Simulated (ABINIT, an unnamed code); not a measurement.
# How the form of the self-energy moves the gap of AlGaP2 (zincblende [001] superlattice) (P-4m2), part 2 of 2

How much does the gap of AlGaP2 (zincblende [001] superlattice) (P-4m2) depend on the approximation to the self-energy?

ABINIT 10.8.3; LDA and many-body steps on it, plane waves. Known limits of the many-body steps: not at the basis limit; no spin-orbit coupling; coarse k mesh.

So far. Step 4 (G0W0, Godby-Needs plasmon pole): The gap on the mesh goes from 1.44 eV to 2.27 eV, a correction of +0.83 eV. Step 5 (G0W0, von der Linden-Horsch plasmon pole): Against G0W0 in ABINIT (4×4×4 mesh, 128 bands, screening to 176.9 eV, Godby-Needs plasmon pole), the gap moves by +0.019 eV.

The structure was built from a prototype and need not be the compound's stable phase.

## (6) G0W0, Hybertsen-Louie plasmon pole

Level of this step: G0W0 on LDA, plane waves, norm-conserving pseudopotentials (ABINIT).

Contents of run.abi:

```
acell 3*1.0 Angstrom
rprim 
  3.831797478269 -0.000000000000 -0.000000000000
  -0.000000000000 3.831797478269 0.000000000000
  -0.000000000000 0.000000000000 5.404841216857
ntypat 3
znucl 31 15 13
natom 4
typat 1 2 3 2
xred 
  -0.000000000000 -0.000000000000 0.125000000000
  0.500000000000 -0.000000000000 0.374237784154
  0.500000000000 0.500000000000 0.625000000000
  -0.000000000000 0.500000000000 0.875739439871
pp_dirpath "pseudos"
pseudos "Ga.upf, P.upf, Al.upf"
ecut 45
ngkpt 4 4 4
nshiftk 1
shiftk 0 0 0
kptopt 1
chksymbreak 0
istwfk *1
occopt 1
irdwfk 1
optdriver 4
nband 128
gwcalctyp 0
ecutsigx 45
symsigma 1
nkptgw 2
kptgw 
  0.0000000000 0.0000000000 0.0000000000
  0.5000000000 0.5000000000 0.0000000000
bdgw 
  16 19
  15 19
ecuteps 6.5
irdscr 1
ppmodel 2
indata_prefix "in"
outdata_prefix "out"
tmpdata_prefix "tmp"
```

Run with:

```bash
OMP_NUM_THREADS=1 mpirun -n 4 abinit run.abi > log
```

Numbers of over 12 decimals in the logs are rounded to 6 here.

Log:

```text
.Version 10.8.3 of ABINIT. v10.8.2 released Aug 2026.

 Symmetries : space group Pm m 2 (# 25); Bravais oP (primitive ortho.)
[... echo of the input left out ...]
== DATASET  1 ==================================================================
-   mpi_nproc: 4, omp_nthreads: 1 (-1 if OMP is not activated)

--- !DatasetInfo
iteration_state: {dtset: 1, }
dimensions: {natom: 4, nkpt: 27, mband: 128, nsppol: 1, nspinor: 1, nspden: 1, mpw: 7774, }
cutoff_energies: {ecut:  45.0, pawecutdg:  -1.0, }
[...]
Band     E0 <VxcDFT>   SigX SigC(E0)      Z dSigC/dE  Sig(E)    E-E0       E
[...]
18   6.236  -9.313  -5.401  -3.851   0.849  -0.177  -9.262   0.051   6.287
       19   6.236  -9.313  -5.401  -3.851   0.849  -0.177  -9.262   0.051   6.287

== END DATASET(S) ==============================================================
================================================================================

 -outvars: echo values of variables after computation  --------
           etotal      0.0000000000E+00
            nband         128
             nkpt          27
          spgroup          25
 [... the other variables as echoed above ...]

 Calculation completed.
```

Numbers from this step:

```yaml
g0w0_gap_on_the_points_computed: 2.448 eV
starting_gap_on_the_mesh: 1.439 eV
k_of_the_valence_top: 0, 0, 0
k_of_the_conduction_bottom: 0.5, 0.5, 0
least_direct_g0w0_gap_on_the_computed_points: 2.496 eV
```

Against G0W0 in ABINIT (4×4×4 mesh, 128 bands, screening to 176.9 eV, Godby-Needs plasmon pole), the gap moves by +0.179 eV.

## (7) One-shot Hartree-Fock

This step: one-shot Hartree-Fock on LDA, plane waves, norm-conserving pseudopotentials.

Edit run.abi of step 6 so:

```diff
@@ -26,4 +26,4 @@
 optdriver 4
-nband 128
-gwcalctyp 0
+nband 21
+gwcalctyp 5
 ecutsigx 45
@@ -37,5 +37,4 @@
   15 19
-ecuteps 6.5
-irdscr 1
-ppmodel 2
+ixc_sigma 40
+fftgw 31
 indata_prefix "in"
```

Log:

```text
.Version 10.8.3 of ABINIT. v10.8.2 released Aug 2026.

 Symmetries : space group Pm m 2 (# 25); Bravais oP (primitive ortho.)
[... echo of the input left out ...]
== DATASET  1 ==================================================================
-   mpi_nproc: 4, omp_nthreads: 1 (-1 if OMP is not activated)

--- !DatasetInfo
iteration_state: {dtset: 1, }
dimensions: {natom: 4, nkpt: 27, mband: 21, nsppol: 1, nspinor: 1, nspden: 1, mpw: 7774, }
cutoff_energies: {ecut:  45.0, pawecutdg:  -1.0, }
[...]
Band     E0 <VxcDFT>   SigX SigC(E0)      Z dSigC/dE  Sig(E)    E-E0       E
[...]
18   6.236  -9.313  -5.401   0.000   1.000   0.000  -5.401   3.912  10.147
       19   6.236  -9.313  -5.401   0.000   1.000   0.000  -5.401   3.911  10.147

== END DATASET(S) ==============================================================
================================================================================

 -outvars: echo values of variables after computation  --------
           etotal      0.0000000000E+00
            nband          21
             nkpt          27
          spgroup          25
 [... the other variables as echoed above ...]

 Calculation completed.
```

This step gave:

```yaml
quasiparticle_gap_on_the_points_computed: 7.406 eV
starting_gap_on_the_mesh: 1.439 eV
k_of_the_valence_top: 0, 0, 0
k_of_the_conduction_bottom: 0.5, 0.5, 0
least_direct_quasiparticle_gap_on_the_computed_points: 7.5 eV
```

Against G0W0 in ABINIT (4×4×4 mesh, 128 bands, screening to 176.9 eV, Godby-Needs plasmon pole), the gap moves by +5.137 eV.

## (8) Side by side

```
                                     run   mesh  bands  screening cutoff (eV)  DFT gap (eV)  gap on the mesh (eV)  direct (eV)  ε∞ used
          G0W0, Godby-Needs plasmon pole  4×4×4    128                  176.9         1.439                 2.269        2.316    11.06
G0W0, von der Linden-Horsch plasmon pole  4×4×4    128                  176.9         1.439                 2.288        2.343    11.06
      G0W0, Hybertsen-Louie plasmon pole  4×4×4    128                  176.9         1.439                 2.448        2.496    11.06
                   one-shot Hartree-Fock  4×4×4      -                      -         1.439                 7.406        7.500        -
```

## (9) Results

| Quantity | Value |
| --- | --- |
| G0W0, Godby-Needs plasmon pole | 2.269 eV |
| G0W0, von der Linden-Horsch plasmon pole | 2.288 eV |
| G0W0, Hybertsen-Louie plasmon pole | 2.448 eV |
| one-shot Hartree-Fock | 7.406 eV |
| known limits | not at the basis limit; no spin-orbit coupling; coarse k mesh |

What this shows: G0W0, von der Linden-Horsch plasmon pole: +0.019 eV against G0W0, Godby-Needs plasmon pole. G0W0, Hybertsen-Louie plasmon pole: +0.179 eV against G0W0, Godby-Needs plasmon pole. One-shot Hartree-Fock: +5.137 eV against G0W0, Godby-Needs plasmon pole. Bare exchange alone opens the gap to 7.41 eV; against G0W0, correlation takes back 5.14 eV. Bands and cutoff are finite, so the gap is not at the basis limit. The miss can reach some tenths of an eV and take either sign; the mesh is an error of its own. In the G0W0 runs levels were corrected at 2 k points alone, so a gap called «on the mesh» is the least over those, and an edge elsewhere would be missed. The 4×4×4 mesh is coarse for this cell, which bears on the long-range parts of exchange and screening. The many-body steps are scalar-relativistic: spin-orbit coupling is not in them.

[Paths, hosts, dates, memory and timing lines, banners, echoed tables and standing remarks are left out of the program output.]

[Logs are printed without paths, hosts, clocks, repeated set-up lines and the standing remarks that a program may print on its own settings, such as how far it seeks lower states.]

[Runs of the session that timed out or met a known fault of the program may be left out.]

[Hosts, paths, dates, database ids (printed as entryN), source tags and the programs' standing remarks are cut or masked in the printed files.]

[G0W0 gaps are taken among the corrected bands and points alone; a level outside them can change the order at an edge.]

[Where the unnamed code stands beside ABINIT at settings called matched, ABINIT's density can come from a denser mesh and the files from another edition; pairs whose starting gaps differed by over 0.03 eV were left out, so agreement reads better than it is.]
